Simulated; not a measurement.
# The 1T-TaSTe monolayer under a gate, part 2 of 3

Wanted: Fermi level and gate voltage of the 1T-TaSTe monolayer as it is charged.

Plane-wave DFT, PBE-D3(BJ), built-in PAW.

So far. Step 2 (Relaxation): The lattice constant a goes from 3.763 to 3.497 Å.

### 3. Gated layer, added electrons 0, start network

The slab is cut off from its images along the normal. A charged sheet stands for each gate, the layer takes the opposite charge, and a barrier ahead of the sheet keeps electrons from leaking to it. The uncharged case sets the zero; a dense mesh is needed because few carriers fill a small part of the zone.

The cell differs from the one that the last finished run ended in (c 37.795 → 36.758 Å).

input.yaml

```yaml
crystal:
  lattice:
    - [3.4973569024, 0.0, 0.0]
    - [-1.7486784512, 3.0287999236, 0.0]
    - [0.0, 0.0, 36.7583673371]
  atoms:
    - { symbol: Te, position: [0.6666666667, 0.3333333333, 0.4543183283] }
    - { symbol: Ta, position: [0.0, 0.0, 0.5072348225] }
    - { symbol: S, position: [0.3333333333, 0.6666666667, 0.5456816717] }
  periodic: [true, true, false]
  symmetry: { detect: true }
kpoints:
  mp_grid: { grid: [42, 42, 1] }
  band_path:
    path: [[0, 0, 0], [0.5, 0, 0], [0.33333333, 0.33333333, 0], [0, 0, 0]]
    npoints: 16
hamiltonian:
  xc: pbe
  dispersion: d3bj
scf:
  occupations: { method: fermi_dirac, width: 0.02585 }
  convergence: { dr2_threshold: 1.0e-10 }
output:
  forces: true
  eigenvalues: true
  dos: { projected: true, e_range: [-3, 3], de: 0.01 }
  write_potential: true
  write_density: true
  volumetric_format: npy
  elf: true
external_charges:
  - { charge: 0, barrier: 10, axis: 3, height: 24.558, sigma: 0.25 }
```

On the command line:

```
$ dft run input.yaml --threads 4 --pin off --max-ram 12288MiB --backend cpu --events-out ev --progress --plain --runs-dir out
```

Numbers of over 12 decimals in the logs are rounded to 6 here.

The log of the run:

```text
[...]
Crystal: 3 atoms, lattice volume = 389.374 Å³
Basis set: ecut = 420 eV, 7605 PW (Γ), exchange–correlation on 48×48×500 points (8 copies of the dense FFT grid, shifted against one another)
Bands: 22, of which v1, the nominal top of the filled ones, is band 18 counted from 1 (17 counted from 0)
Symmetry: 6 space group operations
[...]
k-points: 169 of 1764 (time reversal used)
[...]
SCF iter   1: F=—  HF=-17817.175037 eV  |F-HF|=—  |Δ(HF+E_count)|=         —  Δρ=1.68e-3  dr2=1.41e-1  ethr=1.77e-3  ⟨swp⟩=15.6  Hψ=32847  notcnv=0
[...]
SCF iter  10: F=-17817.167947 eV  HF=-17817.167947 eV  |F-HF|=1.45e-9  |Δ(HF+E_count)|=   3.63e-9  Δρ=6.79e-8  dr2=1.87e-11  ethr=1.00e-12  ⟨swp⟩=15.4  Hψ=32086  notcnv=0
SCF 1 converged in 10 iterations: F = -17817.167947 eV  dr2 = 1.87e-11
[...]
NSCF: frozen V_eff on 49 k-points
WARN: The output density's exchange-correlation potential varies sharply where the density is thin. Do not read a vacuum level from v_tot or v_xc, or from such a field of the output density. On a cell that repeats whose density bears no net charge and no dipole along the vacuum's axis use v_es (v_loc + v_h of the components); under efield.dipole_correction with no amplitude use v_es + v_field, which holds any externa [...]
SCF converged after 10 iterations
Free energy (F): -17817.167947 eV
[...]
Internal energy: -17817.162036 eV  (E = F + TS)
E sigma→0 (E₀):  -17817.164992 eV
Entropy (-TS):   -0.005910 eV (-1.970 meV/atom)
Fermi energy:    -4.528765 eV
[...]
--- Forces (eV/Å), atoms and charges each counted from 1 ---
  atom   1  Te     0.00000000    -0.00000000     0.01132117
  atom   2  Ta    -0.00000000     0.00000000    -0.01942165
  atom   3  S      0.00000000     0.00000000     0.00793927
  external charge   1     0.00000000     0.00000000     0.00016171
  max |Σ_I F_I| component, the external charges' with the atoms': 4.98e-7 eV/Å
--- Band table (eV; the first three rows and the last of 169) ---
  k-point 0: bands = [... 14 lower, -7.4626, -4.4139, -4.4139, -4.1444, -3.8804, -3.8804, -1.2058, -0.4471]
  k-point 1: bands = [... 14 lower, -7.4274, -4.4912, -4.4676, -4.1981, -3.8262, -3.7967, -1.1896, -0.5129]
  k-point 2: bands = [... 14 lower, -7.3427, -4.7094, -4.5885, -4.2500, -3.7041, -3.6650, -1.1437, -0.6678]
  k-point 168: bands = [... 14 lower, -8.1475, -7.9674, -7.6369, -3.5175, -3.2567, -3.2553, -0.8028, -0.2161]
```

Elapsed: 62 s, on 4 threads of Arm Neoverse V1, shared host; peak memory 1.5 GiB.

Numbers from this step:

```
energy at zero smearing                                                             : -17817.1650 eV
potential beyond the upper barrier and gate, less the barrier, from the Fermi level : 4.950 eV
```

Running mean over a fixed 2.8 Å (it still follows the layers) of the planar mean; beyond a gate it holds the 10 eV model barrier. Electron's electrostatic potential energy less the Fermi level against z:

```tsv
z (Å)	electron's electrostatic potential energy less the Fermi level (eV)
4	4.11
5	4.11
6	4.11
7	4.11
8	4.11
9	4.11
10	4.11
11	4.11
12	4.11
13	4.09
14	3.89
15	1.86
16	-0.389
17	-4.08
18	-7.76
19	-9.20
20	-5.57
21	0.129
22	4.09
23	5.06
24	7.95
25	11.5
26	14.7
27	14.9
28	14.9
29	14.9
30	14.9
31	14.9
32	14.9
33	14.9
```

The density of states has structure finer than the step of the table below, so its rows give means over 0.2 eV, whole bins alone (the curve runs from -3 to 1.99 eV). Peaks (eV: height): -2.73: 7.54, -2.46: 3.80, -2.25: 3.02, 0.04: 3.59, 0.26: 3.20, 1.05: 5.75, 1.12: 5.30.

The density of states by energy, zero at the Fermi level; means over each step:

```tsv
energy (eV)	density of states (states/eV a cell)
-2.8	3.55
-2.6	3.03
-2.4	2.80
-2.2	2.26
-2.0	1.00
-1.8	0.917
-1.6	0.943
-1.4	1.02
-1.2	1.31
-1.0	0.765
-0.8	1.07
-0.6	1.16
-0.4	1.34
-0.2	1.67
0.0	2.58
0.2	2.23
0.4	0.642
0.6	0.402
0.8	0.457
1.0	2.73
1.2	3.59
1.4	1.93
1.6	1.94
1.8	2.23
```

Projected DOS per atom over height of the atomic layer and energy from the Fermi level. Layers: Te Ta S from below.

Ten even steps from '0' (0.05 states/eV) to '9' (2.31 states/eV), each cell a mean:
```
170
150
150
391
251
000
010
040
171
141
030
020
020
110
210
110
110
210
512
613
924
411
```
Columns: height of the atomic layer (Å) from 16.7 to 20.1 (not evenly spaced); rows upwards: energy from the Fermi level (eV) from -2.98 to 1.97.

Electronic bands along the path, in eV, zero at the Fermi level:

```tsv
point	band 14	band 15	band 16	band 17	band 18	band 19	band 20	band 21
Γ	-3.58	-2.93	0.11	0.11	0.38	0.65	0.65	3.32
halfway	-3.48	-3.46	-2.24	-1.00	-0.43	1.26	1.72	3.29
M	-4.00	-3.64	-2.76	-1.12	-0.94	2.20	2.37	3.13
halfway	-3.98	-3.82	-2.93	-2.76	0.09	1.81	2.03	3.32
K	-4.90	-3.62	-3.44	-3.11	1.01	1.27	1.27	3.73
halfway	-3.99	-3.35	-2.37	-1.90	0.05	0.99	2.02	3.00
Γ	-3.58	-2.93	0.11	0.11	0.38	0.65	0.65	3.32
```

Valence density in the ca plane at fractional y = 0.000, with atoms of Ta within 0.2 Å of it. It is the smooth field of the valence electrons, not physical close to the nuclei.

Values in e/Å³, 5 rows by 16 columns, each cell a mean:
```
0.0 0.0 0.0 0.0 0.0 0.1 0.6 3.4 0.9 0.1 0.0 0.0 0.0 0.0 0.0 0.0
0.0 0.0 0.0 0.0 0.1 0.3 0.3 0.5 0.4 0.2 0.0 0.0 0.0 0.0 0.0 0.0
0.0 0.0 0.0 0.0 0.1 0.5 0.3 0.2 0.4 0.3 0.0 0.0 0.0 0.0 0.0 0.0
0.0 0.0 0.0 0.0 0.1 0.3 0.3 1.0 0.4 0.1 0.0 0.0 0.0 0.0 0.0 0.0
0.0 0.0 0.0 0.0 0.0 0.1 0.8 3.9 1.2 0.1 0.0 0.0 0.0 0.0 0.0 0.0
```
Columns run along c (16.0 Å, from fractional 0.31 to 0.74 of the cell), rows up along a (3.5 Å). Atoms in or near the plane, at fractional coordinates: Ta at (0.51, 0.00).

ELF in the ca plane at fractional y = 0.000, with atoms of Ta within 0.2 Å of it. It is the smooth field of the valence electrons, not physical close to the nuclei.

Values, 5 rows by 16 columns, each cell a mean:
```
0.00 0.00 0.00 0.01 0.10 0.29 0.33 0.58 0.35 0.17 0.02 0.00 0.00 0.00 0.00 0.00
0.00 0.00 0.01 0.12 0.50 0.55 0.47 0.24 0.49 0.57 0.17 0.01 0.00 0.00 0.00 0.00
0.00 0.00 0.01 0.22 0.66 0.54 0.54 0.31 0.67 0.72 0.30 0.02 0.00 0.00 0.00 0.00
0.00 0.00 0.00 0.07 0.38 0.52 0.42 0.34 0.40 0.46 0.11 0.00 0.00 0.00 0.00 0.00
0.00 0.00 0.00 0.01 0.06 0.21 0.32 0.49 0.37 0.12 0.01 0.00 0.00 0.00 0.00 0.00
```
Columns run along c (16.0 Å, from fractional 0.31 to 0.74 of the cell), rows up along a (3.5 Å). Atoms in or near the plane, at fractional coordinates: Ta at (0.51, 0.00).

Electrostatic potential energy in the ca plane at fractional y = 0.000, with atoms of Ta within 0.2 Å of it. With pseudopotentials it is smooth inside the atoms' cores, unlike the true potential.

Ten even steps from '0' (-38 eV) to '9' (10 eV), each cell a mean:
```
77777777777777777777763000025777788888888999
77777777777777777777665200146777788888888999
77777777777777777766666544566777778888888999
77777777777777777654456666666677778888888999
77777777777777777653456777766667778888888999
77777777777777777665566665666677778888888999
77777777777777777766666422356777778888888999
77777777777777777777764100036777788888888999
77777777777777777777763000015777788888888999
```
Columns run along c (16.0 Å, from fractional 0.26 to 0.70 of the cell; values clipped at the 3rd and 97th percentile), rows up along a (3.5 Å). Atoms in or near the plane, at fractional coordinates: Ta at (0.51, 0.00).

There is no gap.

### 4. Gated layer, added electrons 1×10¹³ per cm², start atoms

input.yaml, the sections that differ from step 3:

```yaml
total_charge: -0.010593
kpoints:
  mp_grid: { grid: [42, 42, 1] }
output:
  forces: true
  eigenvalues: true
  write_potential: true
  write_density: true
  volumetric_format: npy
external_charges:
  - { charge: 0, barrier: 10, axis: 3, height: 24.558, sigma: 0.25 }
  - { charge: 0.010593, axis: 3, height: 26.058, sigma: 0.5 }
# crystal, hamiltonian, scf: as in step 3
```

The log of the run:

```text
[...]
Crystal: 3 atoms, lattice volume = 389.374 Å³
Basis set: ecut = 420 eV, 7605 PW (Γ), exchange–correlation on 48×48×500 points (8 copies of the dense FFT grid, shifted against one another)
Bands: 22, of which v1, the nominal top of the filled ones, is band 18 counted from 1 (17 counted from 0)
Symmetry: 6 space group operations
[...]
k-points: 169 of 1764 (time reversal used)
[...]
SCF iter   1: F=—  HF=-17817.655702 eV  |F-HF|=—  |Δ(HF+E_count)|=         —  Δρ=1.53e-2  dr2=2.32e0  ethr=3.10e-3  ⟨swp⟩=16.9  Hψ=33721  notcnv=0
[...]
SCF iter  11: F=-17817.215812 eV  HF=-17817.215812 eV  |F-HF|=1.63e-9  |Δ(HF+E_count)|=   8.35e-9  Δρ=1.11e-7  dr2=5.20e-11  ethr=1.00e-12  ⟨swp⟩=17.5  Hψ=36344  notcnv=0
SCF 1 converged in 11 iterations: F = -17817.215812 eV  dr2 = 5.20e-11
  Residual-converged pass: ⟨swp⟩=1.1  Hψ=4412  notcnv=0  max |occ|·‖R‖ = 7.1e-9 eV (tolerance 1.0e-8 eV)  dr2=5.20e-11  dr2_onsite=3.89e-12  max |Δocc| = 3.4e-12
[...]
SCF converged after 11 iterations
Free energy (F): -17817.215812 eV
[...]
Internal energy: -17817.209918 eV  (E = F + TS)
E sigma→0 (E₀):  -17817.212865 eV
Entropy (-TS):   -0.005895 eV (-1.965 meV/atom)
Fermi energy:    -4.073083 eV
[...]
--- Forces (eV/Å), atoms and charges each counted from 1 ---
  atom   1  Te     0.00000000    -0.00000000     0.01440432
  atom   2  Ta    -0.00000000     0.00000000    -0.03800544
  atom   3  S      0.00000000     0.00000000     0.02435764
  external charge   1     0.00000000     0.00000000     0.00020302
  external charge   2     0.00000000     0.00000000    -0.00095840
  max |Σ_I F_I| component, the external charges' with the atoms': 1.14e-6 eV/Å
--- Band table (eV; the first three rows and the last of 169) ---
  k-point 0: bands = [... 14 lower, -7.0159, -3.9581, -3.9581, -3.7075, -3.4262, -3.4262, -0.7526, 0.0053]
  k-point 1: bands = [... 14 lower, -6.9803, -4.0360, -4.0119, -3.7572, -3.3719, -3.3461, -0.7362, -0.0630]
  k-point 2: bands = [... 14 lower, -6.8950, -4.2551, -4.1329, -3.8054, -3.2497, -3.2176, -0.6896, -0.2207]
  k-point 168: bands = [... 14 lower, -7.6980, -7.5313, -7.1790, -3.0633, -2.8023, -2.8006, -0.3499, 0.2230]
```

It took 64 s on 4 threads; peak memory 1.5 GiB; 4.2 min of CPU time.

This step gave:

```yaml
energy_at_zero_smearing: -17817.2129 eV
potential_beyond_the_upper_barrier_and_gate_less_the_barrier_from_the_fermi_level: 4.036 eV
```

Against the uncharged case this takes +0.91 V.

### 5. Gated layer, added electrons 2×10¹³ per cm², start atoms

input.yaml, as its differences from that of step 4:

```diff
@@ -11,3 +11,3 @@
   symmetry: { detect: true }
-total_charge: -0.010593
+total_charge: -0.021186
 kpoints:
@@ -28,2 +28,2 @@
   - { charge: 0, barrier: 10, axis: 3, height: 24.558, sigma: 0.25 }
-  - { charge: 0.010593, axis: 3, height: 26.058, sigma: 0.5 }
+  - { charge: 0.021186, axis: 3, height: 26.058, sigma: 0.5 }
```

The log of the run:

```text
[...]
Crystal: 3 atoms, lattice volume = 389.374 Å³
Basis set: ecut = 420 eV, 7605 PW (Γ), exchange–correlation on 48×48×500 points (8 copies of the dense FFT grid, shifted against one another)
Bands: 22, of which v1, the nominal top of the filled ones, is band 18 counted from 1 (17 counted from 0)
Symmetry: 6 space group operations
[...]
k-points: 169 of 1764 (time reversal used)
[...]
--- Band table (eV; the first three rows and the last of 169) ---
  k-point 0: bands = [... 14 lower, -6.5710, -3.5042, -3.5042, -3.2732, -2.9738, -2.9738, -0.3023, 0.4559]
  k-point 1: bands = [... 14 lower, -6.5351, -3.5827, -3.5580, -3.3188, -2.9195, -2.8973, -0.2856, 0.3823]
  k-point 2: bands = [... 14 lower, -6.4492, -3.8026, -3.6790, -3.3631, -2.7971, -2.7721, -0.2382, 0.2210]
  k-point 168: bands = [... 14 lower, -7.2501, -7.0968, -6.7229, -2.6108, -2.3497, -2.3476, 0.1011, 0.6598]
[key lines of the parts left out:]
SCF converged after 11 iterations
Free energy (F): -17817.254560 eV
Fermi energy:    -3.619136 eV
```

Elapsed: 61 s, on 4 threads; peak memory 1.5 GiB; 4 min of CPU time.

Against the uncharged case this takes +1.82 V.

### 6. Gated layer, added electrons 4×10¹³ per cm², start atoms

input.yaml, as its differences from that of step 5:

```diff
@@ -11,3 +11,3 @@
   symmetry: { detect: true }
-total_charge: -0.021186
+total_charge: -0.042371
 kpoints:
@@ -28,2 +28,2 @@
   - { charge: 0, barrier: 10, axis: 3, height: 24.558, sigma: 0.25 }
-  - { charge: 0.021186, axis: 3, height: 26.058, sigma: 0.5 }
+  - { charge: 0.042371, axis: 3, height: 26.058, sigma: 0.5 }
```

The log of the run:

```text
[...]
Crystal: 3 atoms, lattice volume = 389.374 Å³
Basis set: ecut = 420 eV, 7605 PW (Γ), exchange–correlation on 48×48×500 points (8 copies of the dense FFT grid, shifted against one another)
Bands: 22, of which v1, the nominal top of the filled ones, is band 18 counted from 1 (17 counted from 0)
Symmetry: 6 space group operations
[...]
k-points: 169 of 1764 (time reversal used)
[...]
--- Band table (eV; the first three rows and the last of 169) ---
  k-point 0: bands = [... 14 lower, -5.6878, -2.6025, -2.6025, -2.4139, -2.0753, -2.0753, 0.5811, 1.1301]
  k-point 1: bands = [... 14 lower, -5.6512, -2.6825, -2.6564, -2.4512, -2.0207, -2.0060, 0.5989, 1.1195]
  k-point 2: bands = [... 14 lower, -5.5642, -2.9042, -2.7775, -2.4871, -1.8982, -1.8885, 0.6493, 1.0356]
  k-point 168: bands = [... 14 lower, -6.3603, -6.2339, -5.8170, -1.7122, -1.4509, -1.4478, 0.9964, 1.5252]
[key lines of the parts left out:]
SCF converged after 11 iterations
Free energy (F): -17817.304867 eV
Fermi energy:    -2.717426 eV
```

Run time: 62 s. Hardware: 4 threads; peak memory 1.5 GiB.

Against the uncharged case this takes +3.63 V.

### 7. Gated layer, added electrons 7×10¹³ per cm², start atoms

input.yaml, as its differences from that of step 6:

```diff
@@ -11,3 +11,3 @@
   symmetry: { detect: true }
-total_charge: -0.042371
+total_charge: -0.07415
 kpoints:
@@ -28,2 +28,2 @@
   - { charge: 0, barrier: 10, axis: 3, height: 24.558, sigma: 0.25 }
-  - { charge: 0.042371, axis: 3, height: 26.058, sigma: 0.5 }
+  - { charge: 0.07415, axis: 3, height: 26.058, sigma: 0.5 }
```

The log of the run:

```text
[...]
Crystal: 3 atoms, lattice volume = 389.374 Å³
Basis set: ecut = 420 eV, 7605 PW (Γ), exchange–correlation on 48×48×500 points (8 copies of the dense FFT grid, shifted against one another)
Bands: 22, of which v1, the nominal top of the filled ones, is band 18 counted from 1 (17 counted from 0)
Symmetry: 6 space group operations
[...]
k-points: 169 of 1764 (time reversal used)
[...]
--- Band table (eV; the first three rows and the last of 169) ---
  k-point 0: bands = [... 14 lower, -4.3848, -1.2706, -1.2706, -1.1580, -0.7482, -0.7482, 1.4535, 1.9758]
  k-point 1: bands = [... 14 lower, -4.3472, -1.3543, -1.3247, -1.1811, -0.6934, -0.6908, 1.4673, 1.9892]
  k-point 2: bands = [... 14 lower, -4.2583, -1.5785, -1.4459, -1.2025, -0.5884, -0.5705, 1.5030, 2.0272]
  k-point 168: bands = [... 14 lower, -5.0455, -4.9588, -4.4795, -0.3853, -0.1237, -0.1188, 2.3170, 2.7967]
[key lines of the parts left out:]
SCF converged after 11 iterations
Free energy (F): -17817.313151 eV
Fermi energy:    -1.386102 eV
```

It took 60 s on 4 threads; peak memory 1.5 GiB; 4 min of CPU time.

Against the uncharged case this takes +6.30 V.

### 8. Gated layer, added electrons 11×10¹³ per cm², start atoms

input.yaml, as its differences from that of step 7:

```diff
@@ -11,3 +11,3 @@
   symmetry: { detect: true }
-total_charge: -0.07415
+total_charge: -0.116521
 kpoints:
@@ -28,2 +28,2 @@
   - { charge: 0, barrier: 10, axis: 3, height: 24.558, sigma: 0.25 }
-  - { charge: 0.07415, axis: 3, height: 26.058, sigma: 0.5 }
+  - { charge: 0.116521, axis: 3, height: 26.058, sigma: 0.5 }
```

The log of the run:

```text
[...]
Crystal: 3 atoms, lattice volume = 389.374 Å³
Basis set: ecut = 420 eV, 7605 PW (Γ), exchange–correlation on 48×48×500 points (8 copies of the dense FFT grid, shifted against one another)
Bands: 22, of which v1, the nominal top of the filled ones, is band 18 counted from 1 (17 counted from 0)
Symmetry: 6 space group operations
[...]
k-points: 169 of 1764 (time reversal used)
[...]
max |Σ_I F_I| component, the external charges' with the atoms': 9.95e-7 eV/Å
--- Band table (eV; the first three rows and the last of 169) ---
  k-point 0: bands = [... 14 lower, -2.7374, 0.3685, 0.4162, 0.4162, 0.9317, 0.9317, 1.8465, 3.6262]
  k-point 1: bands = [... 14 lower, -2.6983, 0.3065, 0.3617, 0.3881, 0.9643, 0.9870, 1.8667, 3.6426]
  k-point 2: bands = [... 14 lower, -2.6069, 0.0932, 0.2402, 0.3801, 1.0230, 1.1105, 1.9201, 3.6890]
  k-point 168: bands = [... 14 lower, -3.3788, -3.3394, -2.7883, 1.2939, 1.5558, 1.5648, 3.9841, 4.3905]
[key lines of the parts left out:]
SCF converged after 12 iterations
Free energy (F): -17817.202721 eV
Fermi energy:    0.294688 eV
```

The job ended after 63 s (4 threads; peak memory 1.5 GiB; 4.1 min of CPU time).

Running mean over a fixed 2.8 Å (it still follows the layers) of the planar mean; beyond a gate it holds the 10 eV model barrier. Electron's electrostatic potential energy less the Fermi level against z:

z (Å), electron's electrostatic potential energy less the Fermi level (eV) and a bar from the least value:
```
        4       4.13 ###########################
        5       4.13 ###########################
        6       4.13 ###########################
        7       4.13 ###########################
        8       4.13 ###########################
        9       4.13 ###########################
       10       4.13 ###########################
       11       4.13 ###########################
       12       4.13 ###########################
       13       4.12 ###########################
       14       3.91 ##########################
       15       1.89 ######################
       16      -0.36 ##################
       17      -4.04 ##########
       18      -7.74 ###
       19      -9.22 
       20      -5.76 #######
       21      -0.63 #################
       22       2.14 #######################
       23       1.40 #####################
       24       2.37 #######################
       25       4.08 ###########################
       26       5.84 ##############################
       27       5.44 #############################
       28       5.29 #############################
       29       5.28 #############################
       30       5.28 #############################
       31       5.28 #############################
       32       5.28 #############################
       33       5.28 #############################
```

Against the uncharged case this takes +9.67 V.

(Continued in part 3 of 3.)

[Logs are printed without paths, hosts, clocks, repeated set-up lines and the standing remarks that a program may print on its own settings, such as how far it seeks lower states.]

[Hosts, paths, dates, database ids (printed as entryN), source tags and the programs' standing remarks are cut or masked in the printed files.]

[Maps of the electrostatic potential energy from the program leave out the sawtooth potential of an applied field or a dipole correction, so their vacuum need not be flat; planar profiles and work functions include it.]

[The density of states shown here was stored with 400 of the rows of the run's finer table, so its peaks can read low, often by over a quarter, or be missed, and its means over a window can be off by a tenth or more.]
